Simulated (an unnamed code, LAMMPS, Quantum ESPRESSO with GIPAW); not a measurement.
# 29Si and 27Al NMR of a model of aluminosilicate glass, part 2 of 3

LAMMPS, the unnamed code and Quantum ESPRESSO with GIPAW; PBE.

So far: A classical quench; DFT relaxation.

## 3. Electric field gradients

Nuclei with spin above ½ feel the field gradient, which sets the width and offset of their lines. It is a ground-state property, so one SCF run gives it.

This step: DFT, PBE, plane waves, PAW, scalar-relativistic, field gradients; PAW set soft_1, on the relaxed atoms.

input.yaml reads:

```yaml
crystal:
  lattice:
    - [7.62162199, -0.0398118, -0.34993911]
    - [-0.0398118, 7.72666762, 0.10179009]
    - [-0.34993911, 0.10179009, 7.83264877]
  atoms:
    - { symbol: Si, position: [0.5479127, 0.64506177, 0.17824023] }
    - { symbol: Si, position: [0.98251383, 0.5494128, 0.93854052] }
[... 27 atom lines left out ...]
    - { symbol: O, position: [0.48154889, 0.7905675, 0.72173389] }
    - { symbol: O, position: [0.12570015, 0.50344687, 0.80483773] }
    - { symbol: O, position: [0.71762061, 0.58330761, 0.30511194] }
    - { symbol: O, position: [0.84514765, 0.7005794, 0.85588526] }
    - { symbol: O, position: [0.61705007, 0.83024236, 0.09203617] }
    - { symbol: O, position: [0.76579511, -0.01525094, 0.47409507] }
  symmetry: { detect: false }
kpoints:
  mp_grid: { grid: [2, 2, 2] }
scf:
  occupations: { method: fixed }
hamiltonian:
  xc: pbe
  pseudopotentials: { kind: paw, frozen_core: stored, paw: { folder: soft_1 } }
output:
  forces: true
  stress: true
  efg: { quadrupole_moments_barn: { Al: 0.1466, Ca: -0.0408, O: -0.02558 } }
  write_density: true
  write_potential: true
  elf: true
  volumetric_format: npy
```

On the command line:

```
$ dft run input.yaml --threads 4 --pin off --max-ram 14336MiB --backend cpu --events-out ev --progress --plain --runs-dir out
```

The log of the run:

```text
[... set-up, SCF cycles and energies left out ...]
--- PAW observables at the nuclei: V_zz in 10²¹ V/m², potentials from the cell's mean, atoms counted from 1 ---
  atom   1  Si V_zz =    +1.665305   η = 0.8786   by run symmetry: not_imposed
            electrostatic potential = -1356.607097 V   contact ρ = none
  atom   2  Si V_zz =    +2.670903   η = 0.5377   by run symmetry: not_imposed
            electrostatic potential = -1356.304141 V   contact ρ = none
  atom   3  Si V_zz =    -3.032544   η = 0.9221   by run symmetry: not_imposed
            electrostatic potential = -1356.025500 V   contact ρ = none
  atom   4  Si V_zz =    -1.535229   η = 0.8715   by run symmetry: not_imposed
            electrostatic potential = -1355.675558 V   contact ρ = none
  atom   5  Al V_zz =    -1.978145   η = 0.6106   by run symmetry: not_imposed   C_q = -7.0121 MHz
            electrostatic potential = -1228.066120 V   contact ρ = none
  atom   6  Al V_zz =    -2.103325   η = 0.7318   by run symmetry: not_imposed   C_q = -7.4558 MHz
            electrostatic potential = -1227.969478 V   contact ρ = none
  atom   7  Al V_zz =    -3.248775   η = 0.1405   by run symmetry: not_imposed   C_q = -11.5162 MHz
            electrostatic potential = -1227.143565 V   contact ρ = none
  atom   8  Al V_zz =    +3.259894   η = 0.8897   by run symmetry: not_imposed   C_q = +11.5556 MHz
            electrostatic potential = -1227.443875 V   contact ρ = none
  atom   9  Al V_zz =    +3.351967   η = 0.4537   by run symmetry: not_imposed   C_q = +11.8820 MHz
            electrostatic potential = -1226.749188 V   contact ρ = none
  atom  10  Al V_zz =    +3.396171   η = 0.7727   by run symmetry: not_imposed   C_q = +12.0387 MHz
            electrostatic potential = -1228.017540 V   contact ρ = none
  atom  11  Ca V_zz =    -3.717270   η = 0.9998   by run symmetry: not_imposed   C_q = +3.6672 MHz
            electrostatic potential = -2213.731593 V   contact ρ = none
  atom  12  Ca V_zz =    -6.000291   η = 0.4825   by run symmetry: not_imposed   C_q = +5.9195 MHz
            electrostatic potential = -2212.924002 V   contact ρ = none
  atom  13  Ca V_zz =    -2.850188   η = 0.3149   by run symmetry: not_imposed   C_q = +2.8118 MHz
            electrostatic potential = -2213.975819 V   contact ρ = none
  atom  14  Ca V_zz =    +3.842517   η = 0.6238   by run symmetry: not_imposed   C_q = -3.7908 MHz
            electrostatic potential = -2212.896101 V   contact ρ = none
  atom  15  O  V_zz =    -7.934417   η = 0.5022   by run symmetry: not_imposed   C_q = +4.9076 MHz
            electrostatic potential = -619.757191 V   contact ρ = none
  atom  16  O  V_zz =    +5.402246   η = 0.5057   by run symmetry: not_imposed   C_q = -3.3414 MHz
            electrostatic potential = -621.110815 V   contact ρ = none
  atom  17  O  V_zz =    +6.645083   η = 0.1183   by run symmetry: not_imposed   C_q = -4.1101 MHz
            electrostatic potential = -620.335939 V   contact ρ = none
  atom  18  O  V_zz =    -4.877642   η = 0.6432   by run symmetry: not_imposed   C_q = +3.0169 MHz
            electrostatic potential = -621.394478 V   contact ρ = none
  atom  19  O  V_zz =    +7.587958   η = 0.6683   by run symmetry: not_imposed   C_q = -4.6933 MHz
            electrostatic potential = -620.351014 V   contact ρ = none
  atom  20  O  V_zz =    -6.909384   η = 0.8126   by run symmetry: not_imposed   C_q = +4.2736 MHz
            electrostatic potential = -620.842621 V   contact ρ = none
  atom  21  O  V_zz =    +8.108628   η = 0.4053   by run symmetry: not_imposed   C_q = -5.0154 MHz
            electrostatic potential = -619.742849 V   contact ρ = none
  atom  22  O  V_zz =    +4.631535   η = 0.1914   by run symmetry: not_imposed   C_q = -2.8647 MHz
            electrostatic potential = -621.964358 V   contact ρ = none
  atom  23  O  V_zz =    +5.482416   η = 0.9292   by run symmetry: not_imposed   C_q = -3.3910 MHz
            electrostatic potential = -620.952764 V   contact ρ = none
  atom  24  O  V_zz =    +9.938205   η = 0.2959   by run symmetry: not_imposed   C_q = -6.1470 MHz
            electrostatic potential = -620.234377 V   contact ρ = none
  atom  25  O  V_zz =    +4.090599   η = 0.8914   by run symmetry: not_imposed   C_q = -2.5301 MHz
[...]
atom  26  O  V_zz =    -2.516114   η = 0.9892   by run symmetry: not_imposed   C_q = +1.5563 MHz
[...]
atom  27  O  V_zz =    -4.333782   η = 0.8815   by run symmetry: not_imposed   C_q = +2.6805 MHz
[...]
atom  28  O  V_zz =    +6.199495   η = 0.7788   by run symmetry: not_imposed   C_q = -3.8345 MHz
            electrostatic potential = -620.605138 V   contact ρ = none
  atom  29  O  V_zz =    +7.818746   η = 0.4955   by run symmetry: not_imposed   C_q = -4.8361 MHz
            electrostatic potential = -621.197154 V   contact ρ = none
  atom  30  O  V_zz =    +3.148056   η = 0.3256   by run symmetry: not_imposed   C_q = -1.9471 MHz
            electrostatic potential = -622.048591 V   contact ρ = none
  atom  31  O  V_zz =    +7.302729   η = 0.5137   by run symmetry: not_imposed   C_q = -4.5169 MHz
            electrostatic potential = -621.212455 V   contact ρ = none
  atom  32  O  V_zz =    +6.986729   η = 0.1716   by run symmetry: not_imposed   C_q = -4.3214 MHz
            electrostatic potential = -620.739630 V   contact ρ = none
  atom  33  O  V_zz =    +7.785502   η = 0.1023   by run symmetry: not_imposed   C_q = -4.8155 MHz
            electrostatic potential = -620.770871 V   contact ρ = none
  atom  34  O  V_zz =    +5.756396   η = 0.5660   by run symmetry: not_imposed   C_q = -3.5605 MHz
            electrostatic potential = -620.417348 V   contact ρ = none
  atom  35  O  V_zz =    +2.674206   η = 0.4734   by run symmetry: not_imposed   C_q = -1.6541 MHz
            electrostatic potential = -622.172438 V   contact ρ = none
--- Band table (eV; the first three rows and the last of 8) ---
[...]
```

The job ended after 22 s (4 threads of Arm Neoverse V1, shared host; peak memory 1.6 GiB; 87 s of CPU time).

The largest coupling is 12.0 MHz, on Al10 (Al[4]).

Valence density in the ac plane at fractional y = 0.830, with atoms of Al and Ca and O within 0.2 Å of it. It is the smooth field of the valence electrons, not physical close to the nuclei.

Ten steps, logarithmic in the rise over the least value, from '0' (0.0 e/Å³) to '9' (7.1 e/Å³), each cell a mean:
```
000000000013443222110
000000000112221223221
000000001223211233321
000111112455421233321
002454224787532222210
025787435898531111100
037998535787421000000
137998533554210000000
125776312222100111000
113443100110001111100
111111000000001221111
111111000000001222111
211111111111001112454
421111122221100125787
621111123221111137998
520000122222222237998
310000111123454335776
100000001135786423443
000000000136998521110
000000000136997421000
000000000125675321000
```
Columns run along a (7.6 Å), rows up along c (7.8 Å). Atoms in or near the plane, at fractional coordinates: Al at (0.66, 0.86), Ca at (0.91, 0.28), Ca at (0.19, 0.66), O at (0.62, 0.09).

Electrostatic potential energy in the ac plane at fractional y = 0.830, with atoms of Al and Ca and O within 0.2 Å of it. With pseudopotentials it is smooth inside the atoms' cores, unlike the true potential.

Ten even steps from '0' (-43 eV) to '9' (11 eV), each cell a mean:
```
999999999998766689999
999999999998678678999
999999999997699768999
998888999987688679999
987666899645666789999
985213687323888899999
873000588436999999999
872001589889999999999
985224789999999999999
988777899999999999999
999889999999999999999
999999999999999999988
899999999988999998766
689999999888899986212
589999999888899873000
589999999988899873000
789999999998889985224
899999999998436988777
999999999996103899889
999999999996214899999
999999999998657899999
```
Columns run along a (7.6 Å; values clipped at the 3rd and 97th percentile), rows up along c (7.8 Å). Atoms in or near the plane, at fractional coordinates: Al at (0.66, 0.86), Ca at (0.91, 0.28), Ca at (0.19, 0.66), O at (0.62, 0.09).

## 4. The SCF step for GIPAW

gipaw.x reads the ground state of pw.x, so the SCF is repeated there with files that carry the core reconstruction and a tight threshold.

A patched development version of Quantum ESPRESSO. The PAW files were made with ld1.x from the pslibrary 1.0.0 recipes, with GIPAW reconstruction switched on.

run_scf.py reads:

```
from ase import Atoms
from ase.calculators.espresso import Espresso, EspressoProfile

atoms = Atoms(
    ['Si', 'Si', 'Si', 'Si', 'Al', 'Al', 'Al', 'Al', 'Al', 'Al', 'Ca', 'Ca', 'Ca', 'Ca', 'O', 'O', 'O', 'O', 'O', 'O', 'O', 'O', 'O', 'O', 'O', 'O', 'O', 'O', 'O', 'O', 'O', 'O', 'O', 'O', 'O'],
    cell=[
        [7.62162199, -0.03981180, -0.34993911],
        [-0.03981180, 7.72666762, 0.10179009],
        [-0.34993911, 0.10179009, 7.83264877],
    ],
    scaled_positions=[
        [0.54791270, 0.64506177, 0.17824023],
        [0.98251383, 0.54941280, 0.93854052],
        [0.12426968, 0.16222046, 0.26468321],
        [0.80504088, 0.18069572, 0.01077695],
        [0.21011700, 0.31980640, 0.69615394],
        [0.44566865, 0.29410075, 0.02957035],
        [0.65989201, 0.84209813, 0.86473152],
        [0.87848667, 0.46860676, 0.43133873],
        [0.20335989, 0.54337593, 0.33911196],
        [0.84420396, 0.13044954, 0.62829407],
        [0.55385568, 0.49899291, 0.69243527],
        [0.49697927, -0.00288107, 0.33930813],
        [0.90699982, 0.83295301, 0.27853992],
        [0.19077499, 0.84215971, 0.65719154],
        [0.75540970, 0.06041720, 0.83840806],
        [0.18454795, -0.00251004, 0.38571950],
        [0.29830880, 0.23215657, 0.17821851],
        [0.04027730, 0.64022957, 0.46397484],
        [1.02536590, 0.33104012, 0.33152723],
        [0.38894910, 0.68800609, 0.29625419],
        [0.97421983, 0.08189850, 0.11600280],
        [0.31154232, 0.41791955, 0.51769943],
        [0.49459267, 0.51538710, 0.02512151],
        [0.85297565, 0.37495993, 0.95193855],
        [0.77410840, 0.34664107, 0.58150301],
        [0.40678586, 0.25513256, 0.81517048],
        [0.07230016, 0.13318132, 0.68961014],
        [0.63666668, 0.18312656, 0.12319289],
        [0.07387016, 0.60539728, 0.12575444],
        [0.48154889, 0.79056750, 0.72173389],
        [0.12570015, 0.50344687, 0.80483773],
        [0.71762061, 0.58330761, 0.30511194],
        [0.84514765, 0.70057940, 0.85588526],
        [0.61705007, 0.83024236, 0.09203617],
        [0.76579511, -0.01525094, 0.47409507],
    ],
    pbc=True,
)
atoms.calc = Espresso(
    profile=EspressoProfile(command='mpirun -np 4 pw.x -nk 2', pseudo_dir='./'),
    pseudopotentials={
        'Si': 'Si.pbe-n-kjpaw_psl.1.0.0-gipaw.UPF',
        'Al': 'Al.pbe-n-kjpaw_psl.1.0.0-gipaw.UPF',
        'Ca': 'Ca.pbe-spn-kjpaw_psl.1.0.0-gipaw.UPF',
        'O': 'O.pbe-n-kjpaw_psl.1.0.0-gipaw.UPF',
    },
    input_data={
        'control': {'calculation': 'scf', 'prefix': 'x', 'outdir': './tmp/'},
        'system': {'ecutwfc': 50, 'ecutrho': 330, 'nbnd': 100, 'nosym': True},
        'electrons': {'conv_thr': 1.0e-09, 'mixing_beta': 0.7, 'electron_maxstep': 100},
    },
    kpts=(2, 2, 2),
    koffset=(1, 1, 1),
)
print('energy', atoms.get_potential_energy(), 'eV')
```

On the command line:

```
$ python run_scf.py
```

The log of the run:

```text
Warning: card &CELL ignored
Warning: card &FCP ignored
Warning: card &RISM ignored

     bravais-lattice index     =            0
     lattice parameter (alat)  =      14.4181  a.u.
     unit-cell volume          =    3105.7719 (a.u.)^3
     number of atoms/cell      =           35
     number of atomic types    =            4
     number of electrons       =       200.00
     number of Kohn-Sham states=          100
     kinetic-energy cutoff     =      50.0000  Ry
     charge density cutoff     =     330.0000  Ry
     scf convergence threshold =      1.0E-09
     mixing beta               =       0.7000
     number of iterations used =            8  plain     mixing
     Exchange-correlation= SLA-PW-PBX-PBC
                           (   1   4   3   4   0   0   0)
[...]
Si                4.00    28.08500     Si( 1.00)
     Al                3.00    26.98154     Al( 1.00)
     Ca               10.00    40.07800     Ca( 1.00)
     O                 6.00    15.99900     O ( 1.00)

     No symmetry found
[...]
number of k points=     4
[...]
Dense  grid:   314467 G-vectors     FFT dimensions: (  90,  90,  90)

     Smooth grid:   148363 G-vectors     FFT dimensions: (  72,  72,  72)

     Check: negative core charge=   -0.000003

     Initial potential from superposition of free atoms

     starting charge     199.9646, renormalised to     200.0000
     Starting wfcs are  156 randomized atomic wfcs

     Self-consistent Calculation

     iteration #  1     ecut=    50.00 Ry     beta= 0.70
     Davidson diagonalization with overlap
     ethr =  1.00E-02,  avg # of iterations =  1.5

     total energy              =   -1829.70879030 Ry
     estimated scf accuracy    <      11.59453853 Ry

     iteration #  2     ecut=    50.00 Ry     beta= 0.70
     Davidson diagonalization with overlap
     ethr =  5.80E-03,  avg # of iterations =  6.8

     total energy              =   -1835.30982557 Ry
     estimated scf accuracy    <      10.19636100 Ry

     iteration #  3     ecut=    50.00 Ry     beta= 0.70
     Davidson diagonalization with overlap
     ethr =  5.10E-03,  avg # of iterations =  2.5

     total energy              =   -1834.53994066 Ry
     estimated scf accuracy    <       2.56531706 Ry

     iteration #  4     ecut=    50.00 Ry     beta= 0.70
     Davidson diagonalization with overlap
     ethr =  1.28E-03,  avg # of iterations =  8.0

     total energy              =   -1838.54119631 Ry
     estimated scf accuracy    <       3.58255126 Ry

     iteration #  5     ecut=    50.00 Ry     beta= 0.70
     Davidson diagonalization with overlap
     ethr =  1.28E-03,  avg # of iterations =  1.5

     total energy              =   -1838.45184823 Ry
     estimated scf accuracy    <       3.95739195 Ry

     iteration #  6     ecut=    50.00 Ry     beta= 0.70
     Davidson diagonalization with overlap
     ethr =  1.28E-03,  avg # of iterations =  1.0

     total energy              =   -1838.97672425 Ry
     estimated scf accuracy    <       3.81309088 Ry

[...]
negative rho (up, down):  5.441E-07 0.000E+00

[...]
total energy              =   -1837.33035095 Ry
[...]
iteration # 39     ecut=    50.00 Ry     beta= 0.70
     Davidson diagonalization with overlap
     ethr =  2.19E-11,  avg # of iterations =  4.0

     total energy              =   -1837.33035097 Ry
     estimated scf accuracy    <          7.0E-09 Ry

     iteration # 40     ecut=    50.00 Ry     beta= 0.70
     Davidson diagonalization with overlap
     ethr =  3.49E-12,  avg # of iterations =  4.0

     total energy              =   -1837.33035097 Ry
     estimated scf accuracy    <          5.2E-09 Ry

     iteration # 41     ecut=    50.00 Ry     beta= 0.70
     Davidson diagonalization with overlap
     ethr =  2.60E-12,  avg # of iterations =  4.8

     End of self-consistent calculation
     [one-electron energies left out]

!    total energy              =   -1837.33035097 Ry
     total all-electron energy =    -13842.439166 Ry
     estimated scf accuracy    <          8.8E-10 Ry

     The total energy is the sum of the following terms:
     one-electron contribution =    -440.22190554 Ry
     hartree contribution      =     332.47265616 Ry
     xc contribution           =    -249.24041876 Ry
     ewald contribution        =    -688.88787856 Ry
     one-center paw contrib.   =    -791.45280427 Ry

     convergence has been achieved in  41 iterations
[...]
JOB DONE.
```

(Continued in part 3 of 3.)

[Banner, clock, file and message-heading lines were taken out of the pw.x and gipaw.x logs.]

[Logs are printed without paths, hosts, clocks, repeated set-up lines and the standing remarks that a program may print on its own settings, such as how far it seeks lower states.]

[Hosts, paths, dates, database ids (printed as entryN), source tags and the programs' standing remarks are cut or masked in the printed files.]

[Where a shifted k mesh is named, it is that of the shielding runs; field gradients and relaxations by the unnamed code can have run on the unshifted mesh.]

[This study's Quantum ESPRESSO runs used a patched development version (8.0dev).]
